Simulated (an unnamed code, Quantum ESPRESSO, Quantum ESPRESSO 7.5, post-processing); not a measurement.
**Thickness dependence of 1T-PtTe2**

Wanted: polarisability and band edges of 1T-PtTe2, layer by layer.

Main program and level: Quantum ESPRESSO 7.5; plane-wave DFT, PBE, SG15 norm-conserving pseudopotentials (geometry by the unnamed code with PAW datasets; geometry under PBE and PBE-D3(BJ)).

Most raw output is cut from this account.

**1. The starting structure**

The cell holds 3 atoms: 2 Te and 1 Pt. Its edges and angles: a = 4.020 Å, b = 4.020 Å, c = 19.448 Å, α = 90.0°, β = 90.0°, γ = 120.0°. It derives from PtTe2. Vacuum lies along c.

**2. Geometry from the unnamed code, 1 layer**

A relaxation in the unnamed code fixes the structure of this slab for the runs on it.

Contents of input.yaml:

```yaml
crystal:
  lattice:
    - [4.02, 0.0, 0.0]
    - [-2.01, 3.4814221232, 0.0]
    - [0.0, 0.0, 19.4483267756]
  atoms:
    - { symbol: Te, position: [0.6666666667, 0.3333333333, 0.4370555934] }
    - { symbol: Pt, position: [0.0, 0.0, 0.5] }
    - { symbol: Te, position: [0.3333333333, 0.6666666667, 0.5629444066] }
kpoints:
  mp_grid: { grid: [6, 6, 1] }
hamiltonian:
  xc: pbe
scf:
  occupations: { method: fermi_dirac, width: 0.05 }
  convergence: { dr2_threshold: 1.0e-08 }
efield:
  axis: 3
  dipole_correction: true
  ramp_position: 0.97
  ramp_width: 0.04
relax:
  f_tol: 0.01
  cell: { fix: [c, alpha, beta] }
output:
  write_potential: true
  write_density: true
  volumetric_format: npy
```

Command:

```console
> dft run input.yaml --threads 8 --pin off --max-ram 16384MiB --backend cpu --events-out ev --progress --plain --runs-dir out
```

It took 6.8 s on 8 threads of Arm Neoverse V1, shared host; peak memory 0.62 GiB; 34 s of CPU time.

Step by step:

| step | energy less that of the first step (eV) | largest force component (eV/Å) | pressure (GPa) | volume (Å³) |
| --- | --- | --- | --- | --- |
| 1 | 0.0000 | 1.9769 | 2.82 | 272.19 |
| 2 | -0.2892 | 0.4818 | -0.83 | 276.85 |
| 3 | -0.3141 | 0.1133 | 0.02 | 275.67 |
| 4 | -0.3169 | 0.0003 | -0.04 | 273.90 |
| 5 | -0.3171 | 0.0022 | -0.01 | 273.10 |
| 6* | -0.3171 | 0.0022 | -0.01 | 273.10 |

Relaxation steps marked * repeat the geometry before them on a plane-wave basis chosen anew for their cell, so energy and pressure can jump there.

Forces are held to the 6 operations that the run works with; a distortion that breaks them can't arise in this run.

| cell as run | before | after | change |
| --- | --- | --- | --- |
| a (Å) | 4.020 | 4.027 | +0.2 % |
| b (Å) | 4.020 | 4.027 | +0.2 % |

The atoms that moved most (Å, along periodic axes as changes of fractional coordinates times the final cell, across vacuum about the mean position):

| atom | dx | dy | dz | length |
| --- | --- | --- | --- | --- |
| Te1 | 0.000 | 0.000 | -0.163 | 0.163 |
| Te3 | 0.000 | 0.000 | 0.163 | 0.163 |

Final coordinates:

```xyz
3
Lattice="4.0268 0.0000 0.0000 -2.0134 3.4873 0.0000 0.0000 0.0000 19.4483" Properties=species:S:1:pos:R:3
Te    2.0134    1.1624    8.3366
Pt    0.0000    0.0000    9.7242
Te    0.0000    2.3248   11.1117
```

This step gave:

- free energy: -26484.0092 eV
- Fermi energy: 0.5164 eV
- gap by band count: 0.9969 eV
- symmetry operations: 6
- dipole along the normal: -1.07e-5 e·Å
- vacuum level at the upper face over a Fermi level inside the gap: 4.339 eV
- vacuum level at the lower face over a Fermi level inside the gap: 4.338 eV

**3. Self-consistent run, 1 layer: no field**

The zero-field run is the reference. tefield and dipfield are on already, so that all runs share k-points and boundary.

Level of this step: plane-wave DFT, PBE, SG15 norm-conserving pseudopotentials (Quantum ESPRESSO 7.5).

Contents of n1.f0.in:

```
&control
  prefix = 'n1.f0'
  outdir = './out'
  pseudo_dir = './pseudo'
  calculation = 'scf'
  tprnfor = .true.
  tefield = .true.
  dipfield = .true.
/
&system
  ibrav = 0
  nat = 3
  ntyp = 2
  ecutwfc = 60
  ecutrho = 240
  occupations = 'smearing'
  smearing = 'fd'
  degauss = 0.004
  edir = 3
  emaxpos = 0.97
  eopreg = 0.04
  eamp = 0.0
  nbnd = 29
/
&electrons
  conv_thr = 1e-09
  mixing_beta = 0.4
  electron_maxstep = 120
  mixing_mode = 'plain'
/
ATOMIC_SPECIES
  Te  127.6000  Te_ONCV_PBE-1.2.upf
  Pt  195.0840  Pt_ONCV_PBE-1.2.upf
CELL_PARAMETERS angstrom
  4.02675679145549 0.00000000000000 0.00000000000000
  -2.01337839572775 3.48727367626197 0.00000000000000
  0.00000000000000 0.00000000000000 19.44832677560000
ATOMIC_POSITIONS crystal
  Te  0.666666666667 0.333333333333 0.428653016679
  Pt  0.000000000000 0.000000000000 0.500000002891
  Te  0.333333333333 0.666666666667 0.571346980430
K_POINTS automatic
  6 6 1 0 0 0
```

Command:

```console
> OMP_NUM_THREADS=1 mpirun -n 8 pw.x -nk 2 -in n1.f0.in > n1.f0.out
```

Read from the output:

* free energy: -8058.0481 eV
* Fermi energy: 0.727 eV
* dipole along the normal: 0 e·Å
* valence top, on the run's zero: 0.2690 eV
* conduction bottom, on the run's zero: 1.275 eV
* gap by band count: 1.006 eV

The run needed 12 iterations to bring the estimated error under 1e-09 Ry; the largest force on any atom, held or free, is 0.07 eV/Å.

**4. Electrostatic potential, 1 layer**

plot_num = 11 writes the bare and Hartree potential. It leaves out exchange and correlation, which fade slowly, so it flattens close to the surface.

Contents of n1.f0.pot.in:

```
&inputpp
  prefix = 'n1.f0'
  outdir = './out'
  filplot = 'n1.f0.pot.dat'
  plot_num = 11
/
```

Command:

```console
> OMP_NUM_THREADS=1 mpirun -n 8 pp.x -in n1.f0.pot.in > n1.f0.pot.out
```

Numbers from this step:

| Property | Result |
| --- | --- |
| slope of the potential above | 1.16e-4 eV/Å |
| upper vacuum line continued to the top atoms, over the valence top | 4.828 eV |
| slope of the potential below | -9.51e-5 eV/Å |
| lower vacuum line continued to the bottom atoms, over the valence top | 4.828 eV |
| vacuum level at the upper face over the valence top of the mesh | 4.828 eV |
| vacuum level at the lower face over the valence top of the mesh | 4.829 eV |

Electrostatic potential energy of an electron, with the sawtooth; zero at the highest filled level of the SCF mesh. Potential energy, planar mean against z:

| z (Å) | potential energy, planar mean (eV) |
| --- | --- |
| 0.0 | 4.83 |
| 0.5 | 4.83 |
| 1.0 | 4.83 |
| 1.5 | 4.83 |
| 2.0 | 4.83 |
| 2.5 | 4.83 |
| 3.0 | 4.83 |
| 3.5 | 4.83 |
| 4.0 | 4.83 |
| 4.5 | 4.83 |
| 5.0 | 4.82 |
| 5.5 | 4.80 |
| 6.0 | 4.73 |
| 6.5 | 4.47 |
| 7.0 | 3.49 |
| 7.5 | -0.137 |
| 8.0 | -8.53 |
| 8.5 | -12.0 |
| 9.0 | -7.26 |
| 9.5 | -16.3 |
| 10.0 | -15.0 |
| 10.5 | -7.36 |
| 11.0 | -12.3 |
| 11.5 | -7.55 |
| 12.0 | 0.431 |
| 12.5 | 3.66 |
| 13.0 | 4.52 |
| 13.5 | 4.74 |
| 14.0 | 4.81 |
| 14.5 | 4.82 |
| 15.0 | 4.83 |
| 15.5 | 4.83 |
| 16.0 | 4.83 |
| 16.5 | 4.83 |
| 17.0 | 4.83 |
| 17.5 | 4.83 |
| 18.0 | 4.83 |
| 18.5 | 4.83 |
| 19.0 | 4.83 |

**5. Self-consistent run, 1 layer: field 0.1 V/Å**

eamp is the field in Hartree atomic units (1 a.u. = 51.42 V/Å). With dipfield on, it is the field in the vacuum beside an isolated sheet. The run starts from the density of the one before.

n1.f1.in, as its differences from the input of step 3:

```diff
@@ -1,3 +1,3 @@
 &control
-  prefix = 'n1.f0'
+  prefix = 'n1.f1'
   outdir = './out'
@@ -21,3 +21,3 @@
   eopreg = 0.04
-  eamp = 0.0
+  eamp = 0.00194469
   nbnd = 29
@@ -29,2 +29,3 @@
   mixing_mode = 'plain'
+  startingpot = 'file'
 /
```

Command:

```console
> cp -r out/n1.f0.save out/n1.f1.save
> OMP_NUM_THREADS=1 mpirun -n 8 pw.x -nk 2 -in n1.f1.in > n1.f1.out
```

Numbers from this step:

| Property | Result |
| --- | --- |
| free energy | -8058.0502 eV |
| Fermi energy | 0.7401 eV |
| dipole along the normal | 0.04274 e·Å |
| valence top, on the run's zero | 0.2821 eV |
| conduction bottom, on the run's zero | 1.288 eV |

**6. Electrostatic potential, 1 layer**

Contents of n1.f1.pot.in:

```
&inputpp
  prefix = 'n1.f1'
  outdir = './out'
  filplot = 'n1.f1.pot.dat'
  plot_num = 11
/
```

Command:

```console
> OMP_NUM_THREADS=1 mpirun -n 8 pp.x -in n1.f1.pot.in > n1.f1.pot.out
```

Read from the output:

```
slope of the potential above                                          : 0.1001 eV/Å
upper vacuum line continued to the top atoms, over the valence top    : 4.693 eV
slope of the potential below                                          : 0.09988 eV/Å
lower vacuum line continued to the bottom atoms, over the valence top : 4.966 eV
```

The slope in the vacuum is 0.100 eV/Å for an applied 0.10 V/Å, as it should be.

**7. Bands along a path, 1 layer: no field**

The density is frozen and the levels are solved along a path.

n1.f0.bands.in, as its differences from the input of step 5:

```diff
@@ -1,7 +1,6 @@
 &control
-  prefix = 'n1.f1'
+  prefix = 'n1.f0.bands'
   outdir = './out'
   pseudo_dir = './pseudo'
-  calculation = 'scf'
-  tprnfor = .true.
+  calculation = 'bands'
   tefield = .true.
@@ -21,3 +20,3 @@
   eopreg = 0.04
-  eamp = 0.00194469
+  eamp = 0.0
   nbnd = 29
@@ -25,7 +24,6 @@
 &electrons
-  conv_thr = 1e-09
+  conv_thr = 1e-07
   mixing_beta = 0.4
   electron_maxstep = 120
-  mixing_mode = 'plain'
-  startingpot = 'file'
+  mixing_mode = 'local-TF'
 /
@@ -42,3 +40,7 @@
   Te  0.333333333333 0.666666666667 0.571346980430
-K_POINTS automatic
-  6 6 1 0 0 0
+K_POINTS crystal_b
+4
+  0.0000000000 0.0000000000 0.0000000000 12
+  0.5000000000 0.0000000000 0.0000000000 12
+  0.3333333333 0.3333333333 0.0000000000 12
+  0.0000000000 0.0000000000 0.0000000000 1
```

Command:

```console
> cp -r out/n1.f0.save out/n1.f0.bands.save
> cp out/n1.f0.xml out/n1.f0.bands.xml
> OMP_NUM_THREADS=1 mpirun -n 8 pw.x -nk 8 -in n1.f0.bands.in > n1.f0.bands.out
```

This step gave:

| Property | Result |
| --- | --- |
| dipole along the normal | 0 e·Å |
| valence top, on the run's zero | 0.2690 eV |
| conduction bottom, on the run's zero | 1.052 eV |
| gap by band count | 0.7831 eV |

Band numbers count within the set of bands kept for display. The electronic bands at the labelled points (eV, zero at the highest filled level of the SCF mesh; v1 is the highest filled band, c1 the lowest empty one):

| point | v4 | v3 | v2 | v1 | c1 | c2 | c3 | c4 |
| --- | --- | --- | --- | --- | --- | --- | --- | --- |
| Γ | -1.85 | -0.61 | 0.00 | 0.00 | 2.34 | 2.34 | 3.84 | 4.12 |
| halfway | -2.66 | -1.22 | -0.72 | -0.41 | 0.82 | 1.99 | 3.95 | 4.92 |
| M | -2.83 | -2.51 | -2.04 | -1.57 | 1.69 | 2.08 | 3.18 | 5.05 |
| halfway | -2.90 | -2.73 | -1.56 | -1.53 | 1.24 | 1.54 | 3.98 | 6.07 |
| K | -3.02 | -2.42 | -1.61 | -1.61 | 1.11 | 1.11 | 4.44 | 6.62 |
| halfway | -2.78 | -1.32 | -1.30 | -0.28 | 1.07 | 1.33 | 4.71 | 5.10 |
| Γ | -1.85 | -0.61 | 0.00 | 0.00 | 2.34 | 2.34 | 3.84 | 4.12 |

Along this path the valence top lies at Γ and the conduction bottom between Γ and M.

**8. Polarisability from the dipole between 0 and 0.1 V/A, 1 layer**

Numbers from this step:

```
change of slope in the vacuum : 0.09997 eV/Å
polarisability a cell         : 6.156 Å³
sheet polarisability 4πα/A    : 5.509 Å
```

The change of the potential energy, second field less first by z:

| z (Å) | change of the potential energy, second field less first (eV) |
| --- | --- |
| 0 | -0.347 |
| 1 | -0.596 |
| 2 | -0.496 |
| 3 | -0.396 |
| 4 | -0.296 |
| 5 | -0.197 |
| 6 | -0.103 |
| 7 | -0.0303 |
| 8 | -0.00392 |
| 9 | 1.5e-4 |
| 10 | -8.4e-5 |
| 11 | 7.9e-4 |
| 12 | 0.0140 |
| 13 | 0.0670 |
| 14 | 0.156 |
| 15 | 0.254 |
| 16 | 0.354 |
| 17 | 0.454 |
| 18 | 0.554 |
| 19 | 0.411 |

**9. Geometry from the unnamed code, 2 layers**

Level of this step: plane-wave DFT, PBE-D3(BJ), unnamed-code PAW (unnamed code).

System of this step: 1T-PtTe2, 2 layers, AA stacking. The cell holds 6 atoms: 4 Te and 2 Pt. Its edges and angles: a = 4.020 Å, b = 4.020 Å, c = 25.197 Å, α = 90.0°, β = 90.0°, γ = 120.0°. It derives from PtTe2. Vacuum lies along c.

input.yaml, the sections that differ from step 2:

```yaml
crystal:
  lattice:
    - [4.02, 0.0, 0.0]
    - [-2.01, 3.4814221232, 0.0]
    - [0.0, 0.0, 25.1966535512]
  atoms:
    - { symbol: Te, position: [0.6666666667, 0.3333333333, 0.3373463854] }
    - { symbol: Pt, position: [0.0, 0.0, 0.3859307494] }
    - { symbol: Te, position: [0.3333333333, 0.6666666667, 0.4345151134] }
    - { symbol: Te, position: [0.6666666667, 0.3333333333, 0.5654848866] }
    - { symbol: Pt, position: [0.0, 0.0, 0.6140692506] }
    - { symbol: Te, position: [0.3333333333, 0.6666666667, 0.6626536146] }
hamiltonian:
  xc: pbe
  dispersion: d3bj
# kpoints, scf, efield, relax, output: as in step 2
```

Command:

```console
> dft run input.yaml --threads 8 --pin off --max-ram 16384MiB --backend cpu --events-out ev --progress --plain --runs-dir out
```

The job ended after 14 s (8 threads; peak memory 0.96 GiB).

Relaxation path:

| step | energy less that of the first step (eV) | largest force component (eV/Å) | pressure (GPa) | volume (Å³) |
| --- | --- | --- | --- | --- |
| 1 | 0.0000 | 2.0394 | 3.43 | 352.64 |
| 2 | -0.5977 | 0.4454 | -1.77 | 358.57 |
| 3 | -0.7866 | 0.2078 | -0.49 | 349.06 |
| 4 | -0.7989 | 0.3767 | 0.27 | 350.18 |
| 5 | -0.8233 | 0.0286 | 0.04 | 352.13 |
| 6 | -0.8235 | 0.0067 | -0.01 | 352.41 |
| 7* | -0.8235 | 0.0067 | -0.01 | 352.41 |

Relaxation steps marked * repeat the geometry before them on a plane-wave basis chosen anew for their cell, so energy and pressure can jump there.

| cell as run | before | after | change |
| --- | --- | --- | --- |
| a (Å) | 4.020 | 4.019 | -0.0 % |
| b (Å) | 4.020 | 4.019 | -0.0 % |

The atoms that moved most (Å, along periodic axes as changes of fractional coordinates times the final cell, across vacuum about the mean position):

| atom | dx | dy | dz | length |
| --- | --- | --- | --- | --- |
| Te4 | 0.000 | 0.000 | -0.464 | 0.464 |
| Te3 | 0.000 | 0.000 | 0.464 | 0.464 |
| Pt2 | 0.000 | 0.000 | 0.336 | 0.336 |
| Pt5 | 0.000 | 0.000 | -0.336 | 0.336 |
| Te6 | 0.000 | 0.000 | -0.158 | 0.158 |
| Te1 | 0.000 | 0.000 | 0.158 | 0.158 |

The relaxed structure:

```xyz
6
Lattice="4.0187 0.0000 0.0000 -2.0094 3.4803 0.0000 0.0000 0.0000 25.1967" Properties=species:S:1:pos:R:3
Te    2.0094    1.1601    8.6582
Pt    0.0000    0.0000   10.0602
Te    0.0000    2.3202   11.4124
Te    2.0094    1.1601   13.7842
Pt    0.0000    0.0000   15.1364
Te    0.0000    2.3202   16.5385
```

Numbers from this step:

```
free energy                     : -52970.7702 eV
energy at zero smearing         : -52970.7663 eV
smearing term TS                : 0.007830 eV
Fermi energy                    : 3.284 eV
work function of the upper face : 4.253 eV
work function of the lower face : 4.253 eV
dipole along the normal         : 1.08e-5 e·Å
```

**10. Self-consistent run, 2 layers: no field**

Level of this step: plane-wave DFT, PBE, SG15 norm-conserving pseudopotentials (Quantum ESPRESSO 7.5).

Contents of n2.f0.in:

```
&control
  prefix = 'n2.f0'
  outdir = './out'
  pseudo_dir = './pseudo'
  calculation = 'scf'
  tprnfor = .true.
  tefield = .true.
  dipfield = .true.
/
&system
  ibrav = 0
  nat = 6
  ntyp = 2
  ecutwfc = 60
  ecutrho = 240
  occupations = 'smearing'
  smearing = 'fd'
  degauss = 0.004
  edir = 3
  emaxpos = 0.97
  eopreg = 0.04
  eamp = 0.0
  nbnd = 54
/
&electrons
  conv_thr = 1e-09
  mixing_beta = 0.4
  electron_maxstep = 120
  mixing_mode = 'plain'
/
ATOMIC_SPECIES
  Te  127.6000  Te_ONCV_PBE-1.2.upf
  Pt  195.0840  Pt_ONCV_PBE-1.2.upf
CELL_PARAMETERS angstrom
  4.01872189961373 0.00000000000000 -0.00000000000000
  -2.00936094980687 3.48031525581035 0.00000000000000
  -0.00000000000000 0.00000000000000 25.19665355120000
ATOMIC_POSITIONS crystal
  Te  0.666666666667 0.333333333333 0.343623751117
  Pt  0.000000000000 0.000000000000 0.399268842428
  Te  0.333333333333 0.666666666667 0.452935055504
  Te  0.666666666667 0.333333333333 0.547064942725
  Pt  -0.000000000000 -0.000000000000 0.600731160072
  Te  0.333333333333 0.666666666667 0.656376248154
K_POINTS automatic
  6 6 1 0 0 0
```

Command:

```console
> OMP_NUM_THREADS=1 mpirun -n 8 pw.x -nk 2 -in n2.f0.in > n2.f0.out
```

Read from the output:

| Property | Result |
| --- | --- |
| free energy | -16116.1427 eV |
| energy at zero smearing | -16116.1382 eV |
| Fermi energy | 3.630 eV |
| dipole along the normal | 2.08e-5 e·Å |
| valence top, on the run's zero | 3.976 eV |
| conduction bottom, on the run's zero | 3.701 eV |

By band count these two levels touch or overlap: there is no gap, and they are no band edges.

**11. Electrostatic potential, 2 layers**

Contents of n2.f0.pot.in:

```
&inputpp
  prefix = 'n2.f0'
  outdir = './out'
  filplot = 'n2.f0.pot.dat'
  plot_num = 11
/
```

Command:

```console
> OMP_NUM_THREADS=1 mpirun -n 8 pp.x -in n2.f0.pot.in > n2.f0.pot.out
```

This step gave:

* work function of the upper face: 4.283 eV
* slope of the potential above: 1.26e-4 eV/Å
* upper vacuum line continued to the top atoms, over the Fermi level: 4.283 eV
* work function of the lower face: 4.284 eV
* slope of the potential below: -7.73e-5 eV/Å
* lower vacuum line continued to the bottom atoms, over the Fermi level: 4.283 eV

**12. Ground state, 2 layers: field 0.1 V/Å**

n2.f1.in, as its differences from the input of step 10:

```diff
@@ -1,3 +1,3 @@
 &control
-  prefix = 'n2.f0'
+  prefix = 'n2.f1'
   outdir = './out'
@@ -21,3 +21,3 @@
   eopreg = 0.04
-  eamp = 0.0
+  eamp = 0.00194469
   nbnd = 54
@@ -29,2 +29,3 @@
   mixing_mode = 'plain'
+  startingpot = 'file'
 /
```

Command:

```console
> cp -r out/n2.f0.save out/n2.f1.save
> OMP_NUM_THREADS=1 mpirun -n 8 pw.x -nk 2 -in n2.f1.in > n2.f1.out
```

Numbers from this step:

| Item | Value |
| --- | --- |
| free energy | -16116.1468 eV |
| energy at zero smearing | -16116.1423 eV |
| Fermi energy | 3.643 eV |
| dipole along the normal | 0.08155 e·Å |
| valence top, on the run's zero | 3.990 eV |
| conduction bottom, on the run's zero | 3.710 eV |

By band count these two levels touch or overlap: there is no gap, and they are no band edges.

**13. Potential by pp.x, 2 layers**

Contents of n2.f1.pot.in:

```
&inputpp
  prefix = 'n2.f1'
  outdir = './out'
  filplot = 'n2.f1.pot.dat'
  plot_num = 11
/
```

Command:

```console
> OMP_NUM_THREADS=1 mpirun -n 8 pp.x -in n2.f1.pot.in > n2.f1.pot.out
```

Numbers from this step:

| Quantity | Value |
| --- | --- |
| slope of the potential above | 0.1001 eV/Å |
| upper vacuum line continued to the top atoms, over the Fermi level | 4.151 eV |
| slope of the potential below | 0.09990 eV/Å |
| lower vacuum line continued to the bottom atoms, over the Fermi level | 4.418 eV |

The slope in the vacuum is 0.100 eV/Å for an applied 0.10 V/Å, as it should be.

**14. Bands along a path, 2 layers: no field**

n2.f0.bands.in, as its differences from the input of step 12:

```diff
@@ -1,7 +1,6 @@
 &control
-  prefix = 'n2.f1'
+  prefix = 'n2.f0.bands'
   outdir = './out'
   pseudo_dir = './pseudo'
-  calculation = 'scf'
-  tprnfor = .true.
+  calculation = 'bands'
   tefield = .true.
@@ -21,3 +20,3 @@
   eopreg = 0.04
-  eamp = 0.00194469
+  eamp = 0.0
   nbnd = 54
@@ -25,7 +24,6 @@
 &electrons
-  conv_thr = 1e-09
+  conv_thr = 1e-07
   mixing_beta = 0.4
   electron_maxstep = 120
-  mixing_mode = 'plain'
-  startingpot = 'file'
+  mixing_mode = 'local-TF'
 /
@@ -45,3 +43,7 @@
   Te  0.333333333333 0.666666666667 0.656376248154
-K_POINTS automatic
-  6 6 1 0 0 0
+K_POINTS crystal_b
+4
+  0.0000000000 0.0000000000 0.0000000000 12
+  0.5000000000 0.0000000000 0.0000000000 12
+  0.3333333333 0.3333333333 0.0000000000 12
+  0.0000000000 0.0000000000 0.0000000000 1
```

Command:

```console
> cp -r out/n2.f0.save out/n2.f0.bands.save
> cp out/n2.f0.xml out/n2.f0.bands.xml
> OMP_NUM_THREADS=1 mpirun -n 8 pw.x -nk 8 -in n2.f0.bands.in > n2.f0.bands.out
```

Numbers from this step:

| Quantity | Value |
| --- | --- |
| dipole along the normal | 2.08e-5 e·Å |
| valence top, on the run's zero | 4.081 eV |
| conduction bottom, on the run's zero | 3.618 eV |

Band numbers count within the set of bands kept for display. The electronic bands at the labelled points (eV, zero at the Fermi level; # counts the bands kept):

| point | #15 | #16 | #17 | #18 | #19 | #20 | #21 | #22 |
| --- | --- | --- | --- | --- | --- | --- | --- | --- |
| Γ | -1.04 | -0.54 | -0.54 | 0.35 | 1.32 | 1.32 | 2.01 | 2.01 |
| halfway | -1.64 | -1.50 | -1.15 | -0.53 | 0.02 | 0.86 | 1.36 | 1.86 |
| M | -3.07 | -2.69 | -2.46 | -1.41 | 0.61 | 0.85 | 1.50 | 2.05 |
| halfway | -2.79 | -2.40 | -2.03 | -1.59 | 0.41 | 0.67 | 0.94 | 1.88 |
| K | -2.56 | -2.51 | -1.98 | -1.98 | 0.07 | 0.07 | 1.61 | 1.61 |
| halfway | -1.66 | -1.57 | -1.39 | -0.75 | 0.42 | 0.71 | 0.77 | 1.87 |
| Γ | -1.04 | -0.54 | -0.54 | 0.35 | 1.32 | 1.32 | 2.01 | 2.01 |

By band count these two levels touch or overlap: there is no gap, and they are no band edges.

**15. Polarisability from the dipole between 0 and 0.1 V/A, 2 layers**

Read from the output:

```
change of slope in the vacuum : 0.09998 eV/Å
polarisability a cell         : 11.74 Å³
sheet polarisability 4πα/A    : 10.55 Å
```

Table of change of the potential energy, second field less first by z:

| z (Å) | change of the potential energy, second field less first (eV) |
| --- | --- |
| 0 | -0.365 |
| 1 | -0.631 |
| 2 | -0.531 |
| 3 | -0.431 |
| 4 | -0.331 |
| 5 | -0.232 |
| 6 | -0.135 |
| 7 | -0.0515 |
| 8 | -0.0108 |
| 9 | -0.00335 |
| 10 | -0.00376 |
| 11 | -0.00350 |
| 12 | -0.00200 |
| 13 | 0.00137 |
| 14 | 0.00363 |
| 15 | 0.00413 |
| 16 | 0.00382 |
| 17 | 0.00852 |
| 18 | 0.0406 |
| 19 | 0.119 |
| 20 | 0.215 |
| 21 | 0.314 |
| 22 | 0.414 |
| 23 | 0.514 |
| 24 | 0.614 |
| 25 | -0.0987 |

[end of part 1 of 2]

[Logs are printed without paths, hosts, clocks, repeated set-up lines and the standing remarks that a program may print on its own settings, such as how far it seeks lower states.]

[Hosts, paths, dates, database ids (printed as entryN), source tags and the programs' standing remarks are cut or masked in the printed files.]

[Maps of the electrostatic potential energy from the unnamed code leave out the sawtooth potential of an applied field or a dipole correction, so their vacuum need not be flat; planar profiles and work functions include it.]
